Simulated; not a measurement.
# Calculated records

### Lattice dynamics of TlHg2 (built on the sites of a database entry of NaHg2)

The structure is hexagonal, space group P6/mmm (No. 191). Conventional cell: a = 5.310 Å, b = 5.310 Å, c = 3.113 Å, α = 90.00°, β = 90.00°, γ = 120.00°. Nearest to Tl lie 2 Tl at 3.11 Å and 12 Hg at 3.44 Å. Nearest to Hg lie 5 Hg at 3.07 to 3.11 Å and 6 Tl at 3.44 Å. Farther neighbours are not listed.

```yaml
method: DFT PBEsol, scalar-relativistic, plane waves, PAW
program: unnamed code
settings_of_one_run: cutoff 420 eV, 10×10×12 k-mesh, 2×2×4 q-mesh, Methfessel-Paxton occupations, smearing width 0.15 eV
cost: 5 runs, 5.4 min in all on 8 threads of Arm Neoverse V2, shared host (the runs of this entry)
notes: The structure was built from a prototype and need not be the compound’s stable phase. The program’s warnings: eigensolver not converged and vibrations at or below zero. With no gap, or one that is small against the smearing, the frequencies hang on the k mesh and the smearing, most of all near Kohn anomalies. The phonon runs are without spin polarisation, although the cell has an odd electron count. Spin-orbit coupling is left out, which can matter for the heavy elements here. A phonon run warned that its eigensolver left some bands unconverged in a pass. The starting cell was built on a prototype and not taken from a measurement, so the phase need not exist. An optical mode within 15 cm⁻¹ of zero is at the mercy of small errors in the force constants, and even its sign is uncertain. These are harmonic frequencies at zero temperature: anharmonic shifts, linewidths and thermal expansion are left out.
space_group_after_relaxation_within_0p01_a: P6/mmm
volume_per_atom: 25.3 Å³
electronic_character: no gap on this mesh
highest_optical_mode_at_the_zone_centre_no_lo_to_term: 72.2 cm⁻¹
lowest_optical_zone_centre_mode: -9.3 cm⁻¹
lowest_mode_on_the_q_mesh_acoustic_modes_at_gamma_apart: -12.5 cm⁻¹
highest_frequency_on_the_path_or_at_a_solved_wavevector: 107 cm⁻¹
imaginary_modes_on_the_2x2x4_q_mesh: yes
```

Modes are clearly imaginary (beyond 10i cm⁻¹) at 1 of the 6 irreducible wavevectors, most at q = (0, -0.5, -0.5) (12.5i cm⁻¹), so this structure is not a minimum of the energy. The optical modes at Γ span -9 to 72 cm⁻¹ (negative means imaginary).

[Logs are printed without paths, hosts, clocks, repeated set-up lines and the standing remarks that a program may print on its own settings, such as how far it seeks lower states.]

[Hosts, paths, dates, database ids (printed as entryN), source tags and the programs' standing remarks are cut or masked in the printed files.]
